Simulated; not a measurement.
# The stack of 1T-HfS2 under 2H-NbSeTe, upper layer turned by 180° between two gates, part 3 of 3

How do the bands of the stack of 1T-HfS2 under 2H-NbSeTe, upper layer turned by 180° follow a displacement field between two gates?

Plane-wave DFT, PBEsol-D3(BJ), built-in PAW (the session's first sound run).

So far. Step 6 (Gated layer, displacement field 3.62 V/nm): Of the bands kept, 1 crosses the Fermi level on this path.

**7. Gated layer, displacement field -3.62 V/nm**

File input.yaml:

```yaml
crystal:
  lattice:
    - [3.5185638657, 0.0, 0.0]
    - [-1.7592819328, 3.0471656925, 0.0]
    - [0.0, 0.0, 49.3947360553]
  atoms:
    - { symbol: S, position: [0.6666666667, 0.3333333333, 0.4049014449] }
    - { symbol: Hf, position: [0.0, 0.0, 0.4347597288] }
    - { symbol: S, position: [0.3333333333, 0.6666666667, 0.4647537002] }
    - { symbol: Te, position: [0.0, 0.0, 0.524536709] }
    - { symbol: Nb, position: [0.3333333333, 0.6666666667, 0.5630847427] }
    - { symbol: Se, position: [0.0, 0.0, 0.5950985551] }
  periodic: [true, true, false]
  symmetry: { detect: true }
kpoints:
  mp_grid: { grid: [24, 24, 1] }
  band_path:
    path: [[0, 0, 0], [0.5, 0, 0], [0.33333333, 0.33333333, 0], [0, 0, 0]]
    npoints: 16
hamiltonian:
  xc: pbesol
  dispersion: d3bj
scf:
  occupations: { method: fermi_dirac, width: 0.05 }
  convergence: { dr2_threshold: 1.0e-10 }
output:
  forces: true
  eigenvalues: true
  dos: { projected: true, e_range: [-3, 3], de: 0.01 }
  write_potential: true
  write_density: true
  volumetric_format: npy
  elf: true
external_charges:
  - { charge: 0, barrier: 10, axis: 3, height: 31.895, sigma: 0.25 }
  - { charge: 0.021443, axis: 3, height: 33.395, sigma: 0.33 }
  - { charge: 0, barrier: 10, axis: 3, height: 17.5, sigma: 0.25 }
  - { charge: -0.021443, axis: 3, height: 16.0, sigma: 0.33 }
```

Run with:

```console
> dft run input.yaml --threads 4 --pin off --max-ram 12288MiB --backend cpu --events-out ev --progress --plain --runs-dir out
```

Numbers of over 12 decimals in the logs are rounded to 6 here.

The program printed:

```text
[...]
Crystal: 6 atoms, lattice volume = 529.593 Å³
Basis set: ecut = 420 eV, 10263 PW (Γ), exchange–correlation on 48×48×720 points (8 copies of the dense FFT grid, shifted against one another)
Bands: 50, of which v1, the nominal top of the filled ones, is band 42 counted from 1 (41 counted from 0)
Symmetry: 6 space group operations
[...]
k-points: 61 of 576 (time reversal used)
[...]
--- Band table (eV; the first three rows and the last of 61) ---
  k-point 0: bands = [... 38 lower, -5.9054, -5.6604, -5.6604, -4.6800, -3.9483, -3.9483, -3.2973, -2.2596, ... 4 higher]
  k-point 1: bands = [... 38 lower, -5.9718, -5.6902, -5.6583, -4.6939, -3.9271, -3.8684, -3.2528, -2.3167, ... 4 higher]
  k-point 2: bands = [... 38 lower, -6.1397, -5.7682, -5.6641, -4.7424, -3.9369, -3.6620, -3.1216, -2.4378, ... 4 higher]
  k-point 60: bands = [... 38 lower, -7.9482, -7.6241, -6.7041, -4.8468, -3.4272, -3.0202, -2.6818, -2.4412, ... 4 higher]
[key lines of the parts left out:]
SCF converged after 19 iterations
Free energy (F): -34197.477266 eV
Fermi energy:    -5.246923 eV
```

Wall time 2.2 min (4 threads of Arm Neoverse V1, shared host); peak memory 1.9 GiB; 8.7 min of CPU time.

The density of states has structure finer than the step of the table below, so its rows give means over 0.1 eV, whole bins alone (the curve runs from -3 to 1.99 eV). Peaks (eV: height): -2.56: 8.83, -2.37: 8.43, -2.23: 8.48, -2.07: 7.75, -1.92: 7.81, -1.39: 9.51, -0.07: 6.34.

Table of density of states by energy, zero at the Fermi level; means over each step:

| energy (eV) | density of states (states/eV a cell) |
| --- | --- |
| -2.9 | 2.83 |
| -2.8 | 3.45 |
| -2.7 | 2.86 |
| -2.6 | 6.02 |
| -2.5 | 6.15 |
| -2.4 | 6.32 |
| -2.3 | 5.63 |
| -2.2 | 6.45 |
| -2.1 | 5.78 |
| -2.0 | 5.16 |
| -1.9 | 5.61 |
| -1.8 | 4.00 |
| -1.7 | 2.66 |
| -1.6 | 2.40 |
| -1.5 | 2.86 |
| -1.4 | 6.62 |
| -1.3 | 5.96 |
| -1.2 | 4.43 |
| -1.1 | 4.15 |
| -1.0 | 3.64 |
| -0.9 | 3.18 |
| -0.8 | 2.90 |
| -0.7 | 3.27 |
| -0.6 | 2.22 |
| -0.5 | 1.93 |
| -0.4 | 2.83 |
| -0.3 | 1.41 |
| -0.2 | 1.97 |
| -0.1 | 4.04 |
| 0.0 | 3.84 |
| 0.1 | 2.67 |
| 0.2 | 2.36 |
| 0.3 | 2.38 |
| 0.4 | 1.78 |
| 0.5 | 1.71 |
| 0.6 | 1.16 |
| 0.7 | 1.06 |
| 0.8 | 1.12 |
| 0.9 | 1.19 |
| 1.0 | 1.27 |
| 1.1 | 1.38 |
| 1.2 | 1.53 |
| 1.3 | 2.23 |
| 1.4 | 2.49 |
| 1.5 | 1.16 |
| 1.6 | 1.23 |
| 1.7 | 1.19 |
| 1.8 | 2.65 |
| 1.9 | 2.39 |

There is no gap.

**8. Gated layer, displacement field 5.43 V/nm**

Changes to input.yaml since step 7:

```diff
@@ -35,4 +35,4 @@
   - { charge: 0, barrier: 10, axis: 3, height: 31.895, sigma: 0.25 }
-  - { charge: 0.021443, axis: 3, height: 33.395, sigma: 0.33 }
+  - { charge: -0.032165, axis: 3, height: 33.395, sigma: 0.33 }
   - { charge: 0, barrier: 10, axis: 3, height: 17.5, sigma: 0.25 }
-  - { charge: -0.021443, axis: 3, height: 16.0, sigma: 0.33 }
+  - { charge: 0.032165, axis: 3, height: 16.0, sigma: 0.33 }
```

The program printed:

```text
[...]
Crystal: 6 atoms, lattice volume = 529.593 Å³
Basis set: ecut = 420 eV, 10263 PW (Γ), exchange–correlation on 48×48×720 points (8 copies of the dense FFT grid, shifted against one another)
Bands: 50, of which v1, the nominal top of the filled ones, is band 42 counted from 1 (41 counted from 0)
Symmetry: 6 space group operations
[...]
k-points: 61 of 576 (time reversal used)
[...]
--- Band table (eV; the first three rows and the last of 61) ---
  k-point 0: bands = [... 38 lower, -5.9517, -5.5205, -5.5205, -4.4767, -3.9741, -3.9741, -3.3454, -2.0876, ... 4 higher]
  k-point 1: bands = [... 38 lower, -6.0136, -5.5503, -5.5239, -4.4915, -3.9541, -3.8948, -3.3013, -2.1414, ... 4 higher]
  k-point 2: bands = [... 38 lower, -6.1210, -5.6289, -5.5417, -4.5428, -3.9668, -3.6897, -3.1696, -2.2574, ... 4 higher]
  k-point 60: bands = [... 38 lower, -7.8658, -7.5119, -6.5539, -4.7048, -3.2844, -3.0467, -2.6304, -2.4799, ... 4 higher]
[key lines of the parts left out:]
SCF converged after 17 iterations
Free energy (F): -34197.456601 eV
Fermi energy:    -5.094241 eV
```

Wall time 2.1 min (4 threads); peak memory 1.9 GiB.

There is no gap.

**9. The series together**

This step: plane-wave DFT, PBEsol-D3(BJ), built-in PAW; response to a displacement field between two gates.

The potential behind each gate is read from every run and counted from the uncharged case.

Numbers from this step:

* electrostatic distance between the gates: 6.307 Å
* geometric distance between the gates: 17.39 Å

Electron's potential behind the upper gate less behind the lower, less the value without field. Table of step of the electron's potential energy between the gates by displacement field D/eps0:

| displacement field D/eps0 (V/nm) | step of the electron's potential energy between the gates (eV) |
| --- | --- |
| -3.62 | -2.32 |
| -1.81 | -1.15 |
| 0.00 | 0 |
| 1.81 | 1.14 |
| 3.62 | 2.27 |
| 5.43 | 3.39 |

By hand: 5.43 V/nm over the 17.39 Å between the sheets would give 9.44 V in vacuum; the run has 3.39 V, as over 6.24 Å.

**10. A changed input**

This step: plane-wave DFT, PBEsol-D3(BJ), built-in PAW, but for the change named below.

A run with a changed input: it repeats the earlier run at 1.81 V/nm with scf.mixing.algorithm to msr1, scf.mixing.beta to 0.7, hamiltonian.xc from pbesol to revpbe and crystal.symmetry from detect: true to detect: false.

Changes to input.yaml since step 8:

```diff
@@ -13,3 +13,3 @@
   periodic: [true, true, false]
-  symmetry: { detect: true }
+  symmetry: { detect: false }
 kpoints:
@@ -20,3 +20,3 @@
 hamiltonian:
-  xc: pbesol
+  xc: revpbe
   dispersion: d3bj
@@ -25,2 +25,3 @@
   convergence: { dr2_threshold: 1.0e-10 }
+  mixing: { algorithm: msr1, beta: 0.7 }
 output:
@@ -28,3 +29,2 @@
   eigenvalues: true
-  dos: { projected: true, e_range: [-3, 3], de: 0.01 }
   write_potential: true
@@ -32,7 +32,6 @@
   volumetric_format: npy
-  elf: true
 external_charges:
   - { charge: 0, barrier: 10, axis: 3, height: 31.895, sigma: 0.25 }
-  - { charge: -0.032165, axis: 3, height: 33.395, sigma: 0.33 }
+  - { charge: -0.010722, axis: 3, height: 33.395, sigma: 0.33 }
   - { charge: 0, barrier: 10, axis: 3, height: 17.5, sigma: 0.25 }
-  - { charge: 0.032165, axis: 3, height: 16.0, sigma: 0.33 }
+  - { charge: 0.010722, axis: 3, height: 16.0, sigma: 0.33 }
```

The program printed:

```text
[...]
Crystal: 6 atoms, lattice volume = 529.593 Å³
Basis set: ecut = 420 eV, 10263 PW (Γ), exchange–correlation on 48×48×720 points (8 copies of the dense FFT grid, shifted against one another)
Bands: 50, of which v1, the nominal top of the filled ones, is band 42 counted from 1 (41 counted from 0)
Symmetry: 1 space group operations
k-points: 290 of 576 (time reversal used)
[...]
SCF iter   1: F=—  HF=-34568.417812 eV  |F-HF|=—  |Δ(HF+E_count)|=         —  Δρ=2.81e-2  dr2=8.15e0  ethr=3.10e-3  ⟨swp⟩=16.4  Hψ=100294  notcnv=0  defer=109
[...]
SCF iter  16: F=-34566.697173 eV  HF=-34566.697173 eV  |F-HF|=1.02e-9  |Δ(HF+E_count)|=   3.43e-9  Δρ=5.40e-8  dr2=4.86e-11  ethr=1.00e-12  ⟨swp⟩=27.4  Hψ=132953  notcnv=0
SCF 1 converged in 16 iterations: F = -34566.697173 eV  dr2 = 4.86e-11
[...]
SCF converged after 16 iterations
Free energy (F): -34566.697173 eV
[...]
Internal energy: -34566.666080 eV  (E = F + TS)
E sigma→0 (E₀):  -34566.681626 eV
Entropy (-TS):   -0.031093 eV (-5.182 meV/atom)
Fermi energy:    -4.949143 eV
[...]
--- Forces (eV/Å), atoms and charges each counted from 1 ---
  atom   1  S     -0.00000000    -0.00000001    -0.28362236
  atom   2  Hf    -0.00000000     0.00000000     0.11536711
  atom   3  S      0.00000000    -0.00000001     0.22748402
  atom   4  Te    -0.00000000    -0.00000000    -0.24480108
  atom   5  Nb     0.00000000    -0.00000000    -0.06591403
  atom   6  Se    -0.00000000     0.00000000     0.22138213
  external charge   1     0.00000000     0.00000000     0.12291827
  external charge   2     0.00000000     0.00000000    -0.00097127
  external charge   3     0.00000000     0.00000000    -0.09281363
  external charge   4     0.00000000     0.00000000     0.00096922
  max |Σ_I F_I| component, the external charges' with the atoms': 1.62e-6 eV/Å
--- Band table (eV; the first three rows and the last of 290) ---
  k-point 0: bands = [... 38 lower, -5.8892, -5.3971, -5.3971, -4.3538, -3.7959, -3.7959, -3.1534, -1.9760, ... 4 higher]
  k-point 1: bands = [... 38 lower, -5.9103, -5.4263, -5.4028, -4.3685, -3.7777, -3.7200, -3.1130, -2.0263, ... 4 higher]
  k-point 2: bands = [... 38 lower, -6.0122, -5.5035, -5.4260, -4.4190, -3.7889, -3.5212, -2.9898, -2.1348, ... 4 higher]
  k-point 289: bands = [... 38 lower, -6.9682, -6.3928, -5.3676, -5.2788, -4.9125, -2.5826, -2.2895, -1.3798, ... 4 higher]
```

Elapsed: 7.7 min, on 4 threads; peak memory 4.5 GiB; 31 min of CPU time.

Numbers from this step:

- energy at zero smearing: -34566.6816 eV
- potential beyond the upper barrier and gate, less the barrier, from the Fermi level: 5.464 eV

Electronic bands along the path, in eV, zero at the Fermi level:

| point | band 38 | band 39 | band 40 | band 41 | band 42 | band 43 | band 44 | band 45 |
| --- | --- | --- | --- | --- | --- | --- | --- | --- |
| Γ | -0.94 | -0.94 | -0.45 | -0.45 | 0.60 | 1.15 | 1.15 | 1.80 |
| halfway | -1.89 | -1.74 | -1.05 | -0.74 | -0.14 | 0.59 | 2.16 | 2.47 |
| M | -2.43 | -2.02 | -1.44 | -0.42 | -0.33 | 0.04 | 2.37 | 2.66 |
| halfway | -2.71 | -2.48 | -1.96 | -1.41 | 0.17 | 0.99 | 2.22 | 2.83 |
| K | -3.09 | -2.82 | -2.46 | -1.51 | 0.40 | 1.82 | 2.10 | 2.50 |
| halfway | -2.44 | -1.78 | -1.31 | -0.85 | -0.04 | 1.34 | 1.57 | 2.10 |
| Γ | -0.94 | -0.94 | -0.45 | -0.45 | 0.60 | 1.15 | 1.15 | 1.80 |

Force by atom:

| atom | x (eV/Å) | y (eV/Å) | z (eV/Å) | size |
| --- | --- | --- | --- | --- |
| S1 | 0.000 | 0.000 | -0.284 | 0.284 |
| Hf2 | 0.000 | 0.000 | 0.115 | 0.115 |
| S3 | 0.000 | 0.000 | 0.227 | 0.227 |
| Te4 | 0.000 | 0.000 | -0.245 | 0.245 |
| Nb5 | 0.000 | 0.000 | -0.066 | 0.066 |
| Se6 | 0.000 | 0.000 | 0.221 | 0.221 |

| quantity | this run | earlier run | difference |
| --- | --- | --- | --- |
| potential beyond the upper barrier and gate, less the barrier, from the Fermi level (eV) | 5.464 | 5.631 | -0.17 |

It moves by -0.167 eV.

Of the bands kept, 1 crosses the Fermi level on this path.

**11. A changed input**

This step: plane-wave DFT, PBEsol-D3(BJ), built-in PAW.

Another changed input: it repeats the earlier run at 1.81 V/nm with scf.occupations.width from 0.05 to 0.001 and scf.algorithm to density_mixing.

Changes to input.yaml since step 10:

```diff
@@ -13,3 +13,3 @@
   periodic: [true, true, false]
-  symmetry: { detect: false }
+  symmetry: { detect: true }
 kpoints:
@@ -20,8 +20,8 @@
 hamiltonian:
-  xc: revpbe
+  xc: pbesol
   dispersion: d3bj
 scf:
-  occupations: { method: fermi_dirac, width: 0.05 }
+  occupations: { method: fermi_dirac, width: 0.001 }
   convergence: { dr2_threshold: 1.0e-10 }
-  mixing: { algorithm: msr1, beta: 0.7 }
+  algorithm: density_mixing
 output:
```

The program printed:

```text
[...]
Crystal: 6 atoms, lattice volume = 529.593 Å³
Basis set: ecut = 420 eV, 10263 PW (Γ), exchange–correlation on 48×48×720 points (8 copies of the dense FFT grid, shifted against one another)
Bands: 50, of which v1, the nominal top of the filled ones, is band 42 counted from 1 (41 counted from 0)
Symmetry: 6 space group operations
[...]
k-points: 61 of 576 (time reversal used)
[...]
SCF iter   1: F=—  HF=-34199.302495 eV  |F-HF|=—  |Δ(HF+E_count)|=         —  Δρ=2.78e-2  dr2=8.36e0  ethr=3.10e-3  ⟨swp⟩=14.8  Hψ=20825  notcnv=0  defer=1
[...]
SCF iter  23: F=-34197.481411 eV  HF=-34197.481411 eV  |F-HF|=3.32e-9  |Δ(HF+E_count)|=   5.89e-9  Δρ=9.40e-8  dr2=3.64e-11  ethr=1.00e-12  ⟨swp⟩=27.1  Hψ=26987  notcnv=0
SCF 1 converged in 23 iterations: F = -34197.481411 eV  dr2 = 3.64e-11
[...]
WARN: The input density's exchange-correlation potential varies sharply where the density is thin. Do not read a vacuum level from v_tot or v_xc, or from such a field of the output density. On a cell that repeats whose density bears no net charge and no dipole along the vacuum's axis use v_es (v_loc + v_h of the components); under efield.dipole_correction with no amplitude use v_es + v_field, which holds any external [...]
SCF converged after 23 iterations
Free energy (F): -34197.481411 eV
[...]
Internal energy: -34197.481356 eV  (E = F + TS)
E sigma→0 (E₀):  -34197.481383 eV
Entropy (-TS):   -0.000055 eV (-0.009 meV/atom)
Fermi energy:    -5.124959 eV
[...]
--- Forces (eV/Å), atoms and charges each counted from 1 ---
  atom   1  S     -0.00000000     0.00000000     0.04789876
  atom   2  Hf    -0.00000000    -0.00000000     0.06876498
  atom   3  S      0.00000000    -0.00000000    -0.02528002
  atom   4  Te    -0.00000000     0.00000000     0.02124971
  atom   5  Nb     0.00000000     0.00000000    -0.02877090
  atom   6  Se    -0.00000000     0.00000000    -0.11239342
  external charge   1     0.00000000     0.00000000     0.12021236
  external charge   2     0.00000000     0.00000000    -0.00097117
  external charge   3     0.00000000     0.00000000    -0.09167945
  external charge   4     0.00000000     0.00000000     0.00096927
  max |Σ_I F_I| component, the external charges' with the atoms': 1.24e-7 eV/Å
--- Band table (eV; the first three rows and the last of 61) ---
  k-point 0: bands = [... 38 lower, -5.9739, -5.5273, -5.5273, -4.5085, -4.0095, -4.0095, -3.3671, -2.1035, ... 4 higher]
  k-point 1: bands = [... 38 lower, -6.0321, -5.5570, -5.5320, -4.5228, -3.9887, -3.9298, -3.3226, -2.1586, ... 4 higher]
  k-point 2: bands = [... 38 lower, -6.1355, -5.6355, -5.5526, -4.5723, -3.9996, -3.7239, -3.1898, -2.2770, ... 4 higher]
  k-point 60: bands = [... 38 lower, -7.8931, -7.5332, -6.5763, -4.7145, -3.2915, -3.0797, -2.6539, -2.5052, ... 4 higher]
```

Run time: 2.2 min. Hardware: 4 threads; peak memory 1.7 GiB.

Numbers from this step:

```
potential beyond the upper barrier and gate, less the barrier, from the Fermi level : 5.659 eV
```

The electronic bands at the labelled points (eV, zero at the Fermi level):

| point | band 38 | band 39 | band 40 | band 41 | band 42 | band 43 | band 44 | band 45 |
| --- | --- | --- | --- | --- | --- | --- | --- | --- |
| Γ | -0.85 | -0.85 | -0.40 | -0.40 | 0.62 | 1.12 | 1.12 | 1.76 |
| halfway | -1.82 | -1.67 | -1.01 | -0.70 | -0.12 | 0.54 | 2.16 | 2.47 |
| M | -2.38 | -1.94 | -1.40 | -0.37 | -0.32 | 0.00 | 2.40 | 2.67 |
| halfway | -2.66 | -2.43 | -1.93 | -1.36 | 0.18 | 0.97 | 2.24 | 2.85 |
| K | -3.02 | -2.77 | -2.41 | -1.45 | 0.41 | 1.83 | 2.05 | 2.47 |
| halfway | -2.39 | -1.71 | -1.27 | -0.81 | -0.01 | 1.30 | 1.55 | 2.11 |
| Γ | -0.85 | -0.85 | -0.40 | -0.40 | 0.62 | 1.12 | 1.12 | 1.76 |

Force by atom:

| atom | x (eV/Å) | y (eV/Å) | z (eV/Å) | size |
| --- | --- | --- | --- | --- |
| S1 | 0.000 | 0.000 | 0.048 | 0.048 |
| Hf2 | 0.000 | 0.000 | 0.069 | 0.069 |
| S3 | 0.000 | 0.000 | -0.025 | 0.025 |
| Te4 | 0.000 | 0.000 | 0.021 | 0.021 |
| Nb5 | 0.000 | 0.000 | -0.029 | 0.029 |
| Se6 | 0.000 | 0.000 | -0.112 | 0.112 |

| quantity | this run | earlier run | difference |
| --- | --- | --- | --- |
| potential beyond the upper barrier and gate, less the barrier, from the Fermi level (eV) | 5.659 | 5.631 | 0.027 |

It moves by +0.0274 eV.

Of the bands kept, 2 cross the Fermi level on this path.

**12. Summary of results**

- gap with uncharged gates: none
- electrostatic distance between the gates: 6.31 Å
- geometric distance between the gates: 17.4 Å
- gap at 5.43 V/nm: none

The stack has no gap, with or without a field of 5.4 V/nm. The layers screen the field: the voltage is that of a vacuum gap 11.1 Å narrower than the real distance. The gates are charged sheets behind model barriers, not atoms. Gaps are the smaller of those on the path and on the mesh; band edges between these points would make them smaller still. The first relaxation ran with spin and lost its moment, and the later runs have none; other magnetic states were not tried. Spin-orbit coupling is left out, which matters for the bands of elements this heavy. With this functional, D3(BJ) tends to leave the relaxed cell short of measured lattice constants, by some per cent.

[Logs are printed without paths, hosts, clocks, repeated set-up lines and the standing remarks that a program may print on its own settings, such as how far it seeks lower states.]

[Hosts, paths, dates, database ids (printed as entryN), source tags and the programs' standing remarks are cut or masked in the printed files.]

[Maps of the electrostatic potential energy from the program leave out the sawtooth potential of an applied field or a dipole correction, so their vacuum need not be flat; planar profiles and work functions include it.]
